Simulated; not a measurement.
**What other settings do to the phonons of (MgO)2(LiF)2 [001] superlattice, started as rocksalt type**

Which inputs matter for the phonons of (MgO)2(LiF)2 [001] superlattice, started as rocksalt type, and which break the run?

Method: DFT LDA, scalar-relativistic, plane waves, PAW.

The structure was built from a prototype and need not be the compound's stable phase.

**1. Set-up**

The structure is tetragonal, space group P4/nmm (No. 129). The conventional cell has a = 2.887 Å, b = 2.887 Å, c = 8.059 Å, α = 90.00°, β = 90.00°, γ = 90.00°. F has 5 Li at 1.93 to 2.04 Å and 1 Mg at 2.06 Å nearest. Li has 5 F at 1.93 to 2.04 Å and 1 O at 1.97 Å nearest. Mg has 5 O at 2.04 to 2.10 Å and 1 F at 2.06 Å nearest. O has 1 Li at 1.97 Å and 5 Mg at 2.04 to 2.10 Å nearest. Farther neighbours and most contacts between anions are not listed.

**2. Modes at Γ**

The cell comes from relaxations at this level that are not shown. The zone centre is the only wavevector solved here; it holds the modes that light can see, as far as symmetry allows. The response to a homogeneous field gives the Born charges and the dielectric tensor, and its change with displacement the Raman tensors.

File input.yaml:

```yaml
crystal:
  lattice:
    - [2.0414373566, 2.0414373566, 0.0]
    - [-2.0414373566, 2.0414373566, 0.0]
    - [0.0, 0.0, 8.0589599779]
  atoms:
    - { symbol: F, position: [0.5, 0.5, 0.5087918372] }
    - { symbol: F, position: [0.0, 0.0, 0.7412081628] }
    - { symbol: Li, position: [0.0, 0.0, 0.5021556656] }
    - { symbol: Li, position: [0.5, 0.5, 0.7478443344] }
    - { symbol: Mg, position: [0.0, 0.0, -0.0035054126] }
    - { symbol: Mg, position: [0.5, 0.5, 0.2535054126] }
    - { symbol: O, position: [0.5, 0.5, -0.0070899883] }
    - { symbol: O, position: [0.0, 0.0, 0.2570899883] }
kpoints:
  mp_grid: { grid: [8, 8, 4] }
hamiltonian:
  xc: lda
scf:
  occupations: { method: fixed }
output:
  eigenvalues: true
phonons:
  method: dfpt
  dielectric: true
  rigid_motions: translations
  raman: true
```

Started as:

```bash
> dft run input.yaml --threads 4 --pin off --max-ram 14336MiB --backend cpu --events-out ev --progress --plain --runs-dir out
```

Numbers of over 12 decimals in the logs are rounded to 6 here.

Output:

```text
Engine: dft, aarch64-unknown-linux-gnu
Pseudopotentials: kind: paw
Pseudopotential: F, paw, valence charge 7, recommended cutoff 420 eV (normal), F.paw
Pseudopotential: Li, paw, valence charge 3, recommended cutoff 420 eV (normal), Li.paw
Pseudopotential: Mg, paw, valence charge 10, recommended cutoff 420 eV (normal), Mg.paw
Pseudopotential: O, paw, valence charge 6, recommended cutoff 420 eV (normal), O.paw
Functional definition: SPW92
  exchange = slater_x
  correlation = pw_c
Crystal: 8 atoms, lattice volume = 67.171 Å³
Basis set: ecut = 420 eV, 1295 PW (Γ), exchange–correlation on 40×40×120 points (8 copies of the dense FFT grid, shifted against one another)
Bands: 34, of which v1, the nominal top of the filled ones, is band 26 counted from 1 (25 counted from 0)
Symmetry: 16 space group operations
k-points: 78 of 256 (irreducible under 2 space group operations, time reversal used)
Non-local potential: F, projectors of the file, l = 0: 2, l = 1: 2, l = 2: 1
Non-local potential: Li, projectors of the file, l = 0: 3, l = 1: 2, l = 2: 1
Non-local potential: Mg, projectors of the file, l = 0: 3, l = 1: 2, l = 2: 1
Non-local potential: O, projectors of the file, l = 0: 2, l = 1: 2, l = 2: 1
PAW form: soft (Blöchl's): semilocal exchange-correlation on the pseudo side does not see the compensation charge
PAW frozen core: F, regenerated for the run's functional, and the local potential with it (the file was generated under x = pbe(κ = 0.804, μ = 0.219515), c = pbe(β = 0.066725))
PAW frozen core: Mg, regenerated for the run's functional, and the local potential with it (the file was generated under x = pbe(κ = 0.804, μ = 0.219515), c = pbe(β = 0.066725))
PAW frozen core: O, regenerated for the run's functional, and the local potential with it (the file was generated under x = pbe(κ = 0.804, μ = 0.219515), c = pbe(β = 0.066725))
PAW one-centre angular grid: F, 110 points (default); XC on 64 Gauss nodes
PAW one-centre angular grid: Li, 110 points (default); XC on 64 Gauss nodes
PAW one-centre angular grid: Mg, 110 points (default); XC on 64 Gauss nodes
PAW one-centre angular grid: O, 110 points (default); XC on 64 Gauss nodes
Initial density: superposition of atomic densities (neutral atoms: chi_scale 0, normalization atom), corrected by the library's trained network
Initial wavefunctions: pseudopotential atomic-orbital guess
Functional: x = slater, c = lda
SCF iter   1: F=—  HF=-6917.368874 eV  |F-HF|=—  |Δ(HF+E_count)|=         —  Δρ=2.07e-2  dr2=2.21e-1  ethr=1.77e-3  ⟨swp⟩=4.9  Hψ=10487  notcnv=0  defer=451
preconditioner: auto → Resta (q_TF=auto, 2.614 Å⁻¹)  ε∞=3.1  [insulator: Δε(μ)=5.514 eV  Ē_g=17.884 eV  n_scr=18 (ndim 8)  ℏωp=25.6 eV  f_vac=0.000  ε∞_Penn≈3.1]
SCF iter   2: F=—  HF=-6917.289376 eV  |F-HF|=—  |Δ(HF+E_count)|=   7.95e-2  Δρ=5.30e-3  dr2=8.08e-3  ethr=4.25e-4  ⟨swp⟩=2.2  Hψ=4287  notcnv=0  defer=456
SCF iter   3: F=—  HF=-6917.284725 eV  |F-HF|=—  |Δ(HF+E_count)|=   4.65e-3  Δρ=2.12e-3  dr2=2.43e-3  ethr=1.55e-5  ⟨swp⟩=2.0  Hψ=4460  notcnv=0  defer=468
SCF iter   4: F=—  HF=-6917.283781 eV  |F-HF|=—  |Δ(HF+E_count)|=   9.45e-4  Δρ=4.73e-4  dr2=1.27e-4  ethr=4.68e-6  ⟨swp⟩=2.0  Hψ=4460  notcnv=0  defer=468
SCF iter   5: F=—  HF=-6917.283745 eV  |F-HF|=—  |Δ(HF+E_count)|=   3.60e-5  Δρ=8.50e-5  dr2=5.76e-6  ethr=2.44e-7  ⟨swp⟩=2.7  Hψ=4038  notcnv=0  defer=374
SCF iter   6: F=—  HF=-6917.283742 eV  |F-HF|=—  |Δ(HF+E_count)|=   2.04e-6  Δρ=4.79e-5  dr2=9.55e-7  ethr=1.11e-8  ⟨swp⟩=2.0  Hψ=3305  notcnv=0  defer=231
SCF iter   7: F=—  HF=-6917.283743 eV  |F-HF|=—  |Δ(HF+E_count)|=   8.16e-7  Δρ=2.24e-5  dr2=2.33e-7  ethr=1.84e-9  ⟨swp⟩=2.0  Hψ=3817  notcnv=0  defer=220
SCF iter   8: F=—  HF=-6917.283743 eV  |F-HF|=—  |Δ(HF+E_count)|=   6.34e-8  Δρ=4.81e-6  dr2=1.17e-8  ethr=4.49e-10  ⟨swp⟩=2.0  Hψ=3368  notcnv=0  defer=220
SCF iter   9: F=—  HF=-6917.283743 eV  |F-HF|=—  |Δ(HF+E_count)|=   2.86e-9  Δρ=6.02e-7  dr2=1.72e-10  ethr=2.25e-11  ⟨swp⟩=2.0  Hψ=3586  notcnv=0  defer=220
SCF iter  10: F=-6917.283743 eV  HF=-6917.283743 eV  |F-HF|=0.00e0  |Δ(HF+E_count)|=  3.91e-11  Δρ=4.46e-8  dr2=8.86e-13  ethr=1.00e-12  ⟨swp⟩=11.6  Hψ=14859  notcnv=0
SCF 1 converged in 10 iterations: F = -6917.283743 eV  dr2 = 8.86e-13
  greatest PAW one-centre occupation: 1.001 electrons in one spin orbital (limit 2), on the Mg atom at site 5 (counted from 0), in its partial waves of l = 1
DFPT response loops at Γ: preconditioner auto → Resta (q_TF=auto, 2.614 Å⁻¹)  ε∞=3.2 (no band partly filled); β = 1.00, the filter's whole step (`scf.mixing.beta` (0.50) is not read by the response loops at its default; to damp them type it under 1.00, their step now; it binds the ground state too); Broyden in place of MSR1
── the response to a field inside a basis, on 8×8×4 k-points: an SCF that follows is theirs, and a resumed run solves both again ──
Bands: 27, of which v1, the nominal top of the filled ones, is band 26 counted from 1 (25 counted from 0)
k-points: 20 of 256
Initial density: handed on by an earlier stage of this run
Initial wavefunctions: pseudopotential atomic-orbital guess (no wavefunctions were taken with the density)
Eigensolver: Dense (20 Hₖ)
SCF iter   1: F=—  HF=-6917.259711 eV  |F-HF|=—  |Δ(HF+E_count)|=         —  Δρ=7.44e-4  dr2=8.16e-5  ethr=1.00e-1
preconditioner: auto → Resta (q_TF=auto, 2.614 Å⁻¹)  ε∞=3.8  [insulator: Δε(μ)=6.184 eV  Ē_g=15.246 eV  n_scr=18 (ndim 8)  ℏωp=25.6 eV  f_vac=0.000  ε∞_Penn≈3.8]
SCF iter   2: F=—  HF=-6917.259677 eV  |F-HF|=—  |Δ(HF+E_count)|=   3.40e-5  Δρ=2.68e-4  dr2=1.77e-5  ethr=1.57e-7
SCF iter   3: F=—  HF=-6917.259672 eV  |F-HF|=—  |Δ(HF+E_count)|=   4.82e-6  Δρ=1.26e-4  dr2=3.26e-6  ethr=3.41e-8
SCF iter   4: F=—  HF=-6917.259671 eV  |F-HF|=—  |Δ(HF+E_count)|=   1.20e-6  Δρ=6.63e-6  dr2=1.41e-8  ethr=6.27e-9
SCF iter   5: F=—  HF=-6917.259671 eV  |F-HF|=—  |Δ(HF+E_count)|=   2.29e-9  Δρ=3.96e-6  dr2=6.27e-9  ethr=2.70e-11
SCF iter   6: F=-6917.259671 eV  HF=-6917.259671 eV  |F-HF|=1.55e-11  |Δ(HF+E_count)|=   1.68e-9  Δρ=5.22e-7  dr2=1.00e-10  ethr=1.20e-11
SCF 1 converged in 6 iterations: F = -6917.259671 eV  dr2 = 1.00e-10
DFPT response loops at Γ: preconditioner auto → Resta (q_TF=auto, 2.614 Å⁻¹)  ε∞=3.1 (no band partly filled); β = 1.00, the filter's whole step (`scf.mixing.beta` (0.50) is not read by the response loops at its default; to damp them type it under 1.00, their step now; it binds the ground state too); Broyden in place of MSR1
DFPT response loops at Γ: mixed as the last ones told, above
SCF converged after 10 iterations
Free energy (F): -6917.283743 eV
Harris-Foulkes:  -6917.283743 eV  (|F-HF|=0.00e0)
[...]
ASR residual per site (eV/Å²): 2.06e-5 2.06e-5 4.40e-6 4.40e-6 1.89e-6 1.89e-6 2.77e-5 2.77e-5
  Γ frequencies (cm⁻¹): 0.00 0.00 0.00 191.03 191.03 202.47 202.47 250.24 250.24 251.51 251.51 293.90 293.90 305.01 307.81 405.77 435.14 472.10 472.10 488.67 491.71 491.71 596.56 603.59
  ε∞ (high-frequency dielectric tensor):
        2.667184    -0.000000     0.000000
       -0.000000     2.667184     0.000000
        0.000000     0.000000     2.559852
  ε⁰ (static dielectric tensor: ions relaxed, cell fixed):
       11.383754    -0.000000    -0.000000
       -0.000000    11.383754    -0.000000
       -0.000000    -0.000000     8.069709
  ε⁰ − ε∞ (ionic part):
        8.716570    -0.000000    -0.000000
       -0.000000     8.716570    -0.000000
       -0.000000    -0.000000     5.509857
  softest optical mode at Γ: 191.03 cm⁻¹; the repairs (sum rule, projections) moved no ω² at Γ by more than (1.56 cm⁻¹)²
  Born effective charges Z* (e; rows j = field, columns β = displacement):
    site 0:
        -1.06910    0.00000   -0.00000
         0.00000   -1.06910   -0.00000
         0.00000   -0.00000   -1.34293
    site 1:
        -1.06910    0.00000    0.00000
         0.00000   -1.06910    0.00000
         0.00000   -0.00000   -1.34293
    site 2:
         1.03556   -0.00000    0.00000
        -0.00000    1.03556   -0.00000
         0.00000   -0.00000    1.19635
    site 3:
         1.03556   -0.00000    0.00000
        -0.00000    1.03556   -0.00000
         0.00000   -0.00000    1.19635
    site 4:
         1.96621   -0.00000    0.00000
         0.00000    1.96621    0.00000
         0.00000   -0.00000    1.67677
    site 5:
         1.96621   -0.00000    0.00000
        -0.00000    1.96621   -0.00000
         0.00000   -0.00000    1.67677
    site 6:
        -1.93268    0.00000   -0.00000
         0.00000   -1.93268    0.00000
        -0.00000    0.00000   -1.53019
    site 7:
        -1.93268    0.00000   -0.00000
        -0.00000   -1.93268    0.00000
        -0.00000    0.00000   -1.53019
  Z* charge neutrality: 4.376e-3 e pre-enforcement
  solved inside a basis spanned on kpoints, on 8×8×4 k-points: ε∞ is read to err by 6.7e-3, Z* by 1.1e-2 e (field_mesh: kpoints solves on kpoints); Z* is corrected for what the basis lacks
  Raman tensors (in the event stream and the table raman_tensors.tsv): an entry may err by 8.5e-2 Å², one of the second-order susceptibility by 4.4e-20 pm/V (basis, points and sum rule); their sum over the sites missed zero by 1.110e-16 Å² ahead of its enforcement
  optical modes at Γ without the LO–TO term, one row a degenerate level:
      ω (cm⁻¹)  modes    IR ((D/Å)²/amu)  static Raman (Å⁴/amu)  depolarisation
        191.03      2             5.1690                 0.0000               —
        202.47      2             0.0000                 0.0520           0.750
        250.24      2             0.0000                 0.0431           0.750
        251.51      2            15.8248                 0.0000               —
        293.90      2             0.0000                 0.0254           0.750
        305.01      1             3.3607                 0.0000               —
        307.81      1             0.0000                 2.0736           0.015
        405.77      1            22.6203                 0.0000               —
        435.14      1             0.0000                 0.0096           0.175
        472.10      2            35.0418                 0.0000               —
        488.67      1             0.0000                 0.2713           0.021
        491.71      2             0.0000                 0.0959           0.750
        596.56      1             0.0055                 0.0000               —
        603.59      1             0.0000                 0.2292           0.149
  optical modes at Γ + LO–TO along q̂ = [1.0000, 0.0000, 0.0000]:
      ω (cm⁻¹)  modes    IR ((D/Å)²/amu)  static Raman (Å⁴/amu)  depolarisation
        191.03      1             2.5845                 0.0000               —
        202.47      2             0.0000                 0.0520           0.750
        203.16      1             0.0543                 0.0000               —
        250.24      2             0.0000                 0.0431           0.750
        251.51      1             7.9124                 0.0000               —
        293.90      2             0.0000                 0.0254           0.750
        305.01      1             3.3607                 0.0000               —
        307.81      1             0.0000                 2.0736           0.015
        322.75      1             1.0797                 0.0000               —
        405.77      1            22.6203                 0.0000               —
        435.14      1             0.0000                 0.0096           0.175
        472.10      1            17.5209                 0.0000               —
        488.67      1             0.0000                 0.2713           0.021
        491.71      2             0.0000                 0.0959           0.750
        596.56      1             0.0055                 0.0000               —
        603.59      1             0.0000                 0.2292           0.149
        714.66      1            26.8838                 0.0000               —
  optical modes at Γ + LO–TO along q̂ = [0.0000, 1.0000, 0.0000]:
      ω (cm⁻¹)  modes    IR ((D/Å)²/amu)  static Raman (Å⁴/amu)  depolarisation
        191.03      1             2.5845                 0.0000               —
        202.47      2             0.0000                 0.0520           0.750
        203.16      1             0.0543                 0.0000               —
        250.24      2             0.0000                 0.0431           0.750
        251.51      1             7.9124                 0.0000               —
        293.90      2             0.0000                 0.0254           0.750
        305.01      1             3.3607                 0.0000               —
        307.81      1             0.0000                 2.0736           0.015
        322.75      1             1.0797                 0.0000               —
        405.77      1            22.6203                 0.0000               —
        435.14      1             0.0000                 0.0096           0.175
        472.10      1            17.5209                 0.0000               —
        488.67      1             0.0000                 0.2713           0.021
        491.71      2             0.0000                 0.0959           0.750
        596.56      1             0.0055                 0.0000               —
        603.59      1             0.0000                 0.2292           0.149
        714.66      1            26.8838                 0.0000               —
  optical modes at Γ + LO–TO along q̂ = [0.0000, 0.0000, 1.0000]:
      ω (cm⁻¹)  modes    IR ((D/Å)²/amu)  static Raman (Å⁴/amu)  depolarisation
        191.03      2             5.1690                 0.0000               —
        202.47      2             0.0000                 0.0520           0.750
        250.24      2             0.0000                 0.0431           0.750
        251.51      2            15.8248                 0.0000               —
        293.90      2             0.0000                 0.0254           0.750
        307.81      1             0.0000                 2.0736           0.015
        317.43      1             0.1052                 0.0000               —
        435.14      1             0.0000                 0.0096           0.175
        472.10      2            35.0418                 0.0000               —
        488.67      1             0.0000                 0.2713           0.021
        491.71      2             0.0000                 0.0959           0.750
        596.47      1             0.0140                 0.0000               —
        603.59      1             0.0000                 0.2292           0.149
        692.36      1            25.8673                 0.0000               —
[key lines of the parts left out:]
Fermi energy:    6.010467 eV
```

The job ended after 4.3 min (4 threads of Arm Neoverse N1, shared host; peak memory 1.4 GiB; 16 min of CPU time).

This step gave:

- gap on the k-mesh: 5.763 eV
- volume per atom: 8.396 Å³
- sum-rule residual before enforcement: 2.77e-5 eV/Å²
- miss of the charge sum rule: 0.004376 e
- estimated error of the dielectric tensor: 0.006676
- estimated error of the Born charges: 0.01146 e
- point group: 4/mmm
- highest optical mode at the zone centre (no LO-TO term): 603.6 cm⁻¹
- lowest optical zone-centre mode: 191.0 cm⁻¹
- mean high-frequency dielectric constant: 2.631
- largest Born charge (third of the trace): 1.870 e
- mean static dielectric constant: 10.28
- top of the zone-centre spectrum with the field: 714.7 cm⁻¹

Without the LO-TO term. Patterns of degenerate modes are one choice out of their space. Modes at Γ, with each element's share of the kinetic energy:

```tsv
mode	frequency (cm⁻¹)	symmetry	F %	Li %	Mg %	O %
1	0.0	acoustic	29	10	37	24
2	0.0	acoustic	29	10	37	24
3	0.0	acoustic	29	10	37	24
4	191.0	Eu	67	0	23	10
5	191.0	Eu	67	0	23	10
6	202.5	Eg	56	8	23	13
7	202.5	Eg	56	8	23	13
8	250.2	Eg	42	24	26	8
9	250.2	Eg	42	24	26	8
10	251.5	Eu	4	90	4	2
11	251.5	Eu	4	90	4	2
12	293.9	Eg	2	68	22	8
13	293.9	Eg	2	68	22	8
14	305.0	A2u	57	3	36	4
15	307.8	A1g	43	7	38	12
16	405.8	A2u	2	51	7	40
17	435.1	A1g	44	6	37	13
18	472.1	Eu	0	0	36	64
19	472.1	Eu	0	0	36	64
20	488.7	A1g	6	45	13	36
21	491.7	Eg	0	0	28	71
22	491.7	Eg	0	0	28	71
23	596.6	A2u	13	35	21	31
24	603.6	A1g	7	42	12	39
```

Displacements in mode 4 (191.0 cm⁻¹), the largest set to 1:
```
F1   1.00  0.02  0.00
F2   1.00  0.02  0.00
Li3  0.03  0.00  0.00
Li4  0.03  0.00  0.00
Mg5 -0.52 -0.01  0.00
Mg6 -0.52 -0.01  0.00
O7  -0.41 -0.01  0.00
O8  -0.41 -0.01  0.00
```

Displacements in mode 14 (305.0 cm⁻¹), the largest set to 1:
```
F1   0.00  0.00  1.00
F2   0.00  0.00  1.00
Li3  0.00  0.00  0.41
Li4  0.00  0.00  0.41
Mg5  0.00  0.00 -0.70
Mg6  0.00  0.00 -0.70
O7   0.00  0.00 -0.30
O8   0.00  0.00 -0.30
```

Before it was imposed, the acoustic sum rule was missed by 2.8e-5 eV/Å² and the charge sum rule by 0.0044 e. Small misses are needed for a sound result but don't prove that mesh and cutoff are converged. The lowest optical mode is real, 191 cm⁻¹.

**3. Test: a supercell key**

The change under test: a supercell key. Against the base run the input also has no field response, no Raman tensors and a cap on SCF iterations.

input.yaml: that of step 2 with these lines changed.

```diff
@@ -20,2 +20,3 @@
   occupations: { method: fixed }
+  max_iter: 80
 output:
@@ -24,4 +25,2 @@
   method: dfpt
-  dielectric: true
-  rigid_motions: translations
-  raman: true
+  supercell: [2, 2, 2]
```

Output:

```text
Error: invalid value for `phonons.supercell`: set with method: dfpt — a finite-displacement knob: the key is read under method: fd alone, which displaces atoms in that supercell; dfpt displaces nothing. How far the force constants reach is set under fd by supercell's repeats or qmesh's divisions, and under dfpt by the divisions of qmesh, the mesh of wave vectors that it solves, the costly one; without qmesh dfpt forms no density of states and no thermodynamic sums. Remove supercell
```

The job ended after 0.03 s (4 threads; peak memory 0.031 GiB).

The program refused the input before any cycle.

The program's message: “Error: invalid value for `phonons.supercell`: set with method: dfpt — a finite-displacement knob: the key is read under method: fd alone, which displaces atoms in that supercell; dfpt displaces nothin …”

The fault put into the input: a supercell asked of linear response.

(Continued in part 2 of 2.)

[Logs are printed without paths, hosts, clocks, repeated set-up lines and the standing remarks that a program may print on its own settings, such as how far it seeks lower states.]

[Hosts, paths, dates, database ids (printed as entryN), source tags and the programs' standing remarks are cut or masked in the printed files.]
